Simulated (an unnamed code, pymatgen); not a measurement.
## Simulating diffraction from PIr

Wanted: positions, intensities and indices of the lines of PIr. The structure is made up (other elements in a known structure type) and was relaxed with DFT (PBE) in that symmetry; it need not be stable.

Library: pymatgen 2026.9.24; kinematic powder neutron diffraction, constant wavelength, bound coherent scattering lengths of natural elements, Lorentz factor 1/(sin² θ cos θ), nuclear scattering alone.

## Run 1: neutrons of λ = 1.594 Å (absorption by Ir left out)

Contents of run.py:

```python
from pymatgen.analysis.diffraction.neutron import NDCalculator
from pymatgen.core import Lattice, Structure

s = Structure.from_spacegroup(
    "Fm-3m", Lattice.cubic(4.92733),
    ["Ir", "P"],
    [[0, 0, 0],
     [0.5, 0, 0]], tol=1e-3)
print(s.composition.formula, "|", len(s), "sites | density %.3f g/cm^3" % s.density)
calc = NDCalculator(wavelength=1.594)
pat = calc.get_pattern(s, two_theta_range=(10, 150))
print("2theta      d       I   hkl x multiplicity")
for tt, d, i, hkls in zip(pat.x, pat.d_hkls, pat.y, pat.hkls):
    if i >= 2:
        print("%7.3f %7.4f %7.2f  " % (tt, d, i) + " ".join("(" + " ".join(map(str, h["hkl"])) + ")x%d" % h["multiplicity"] for h in hkls))
```

```console
$ python run.py
```

```text
P4 Ir4 | 8 sites | density 12.392 g/cm^3
2theta      d       I   hkl x multiplicity
 32.540  2.8448   19.33  (1 1 1)x8
 37.750  2.4637   91.21  (2 0 0)x6
 54.452  1.7421   97.06  (2 2 0)x12
 64.887  1.4856   17.99  (3 1 1)x24
 68.156  1.4224   46.31  (2 2 2)x8
 80.632  1.2318   28.30  (4 0 0)x6
 89.668  1.1304   12.39  (3 3 1)x24
 92.667  1.1018  100.00  (4 2 0)x24
104.823  1.0058   94.33  (4 2 2)x24
114.382  0.9483   15.22  (5 1 1)x24 (3 3 3)x8
132.412  0.8710   53.48  (4 4 0)x12
146.246  0.8329   32.87  (5 3 1)x48
```

Time and hardware: 1.7 s on 4 threads of Arm Neoverse V2, with other jobs on the host, peak memory 0.16 GiB.

12 lines are printed; the strongest is 420 at 92.67° (d = 1.102 Å).

**Reading.** The cell of run 1 is cubic, Fm-3m. All indices obey h, k, l all odd or all even, so the lattice is face-centred (F). The space group sets no further condition on zones or rows. Absences alone leave F23, Fm-3, F432, F-43m and Fm-3m; intensities must choose among them.

[Logs are printed without paths, hosts, clocks, repeated set-up lines and the standing remarks that a program may print on its own settings, such as how far it seeks lower states.]

[A formula made up here can match a known compound.]
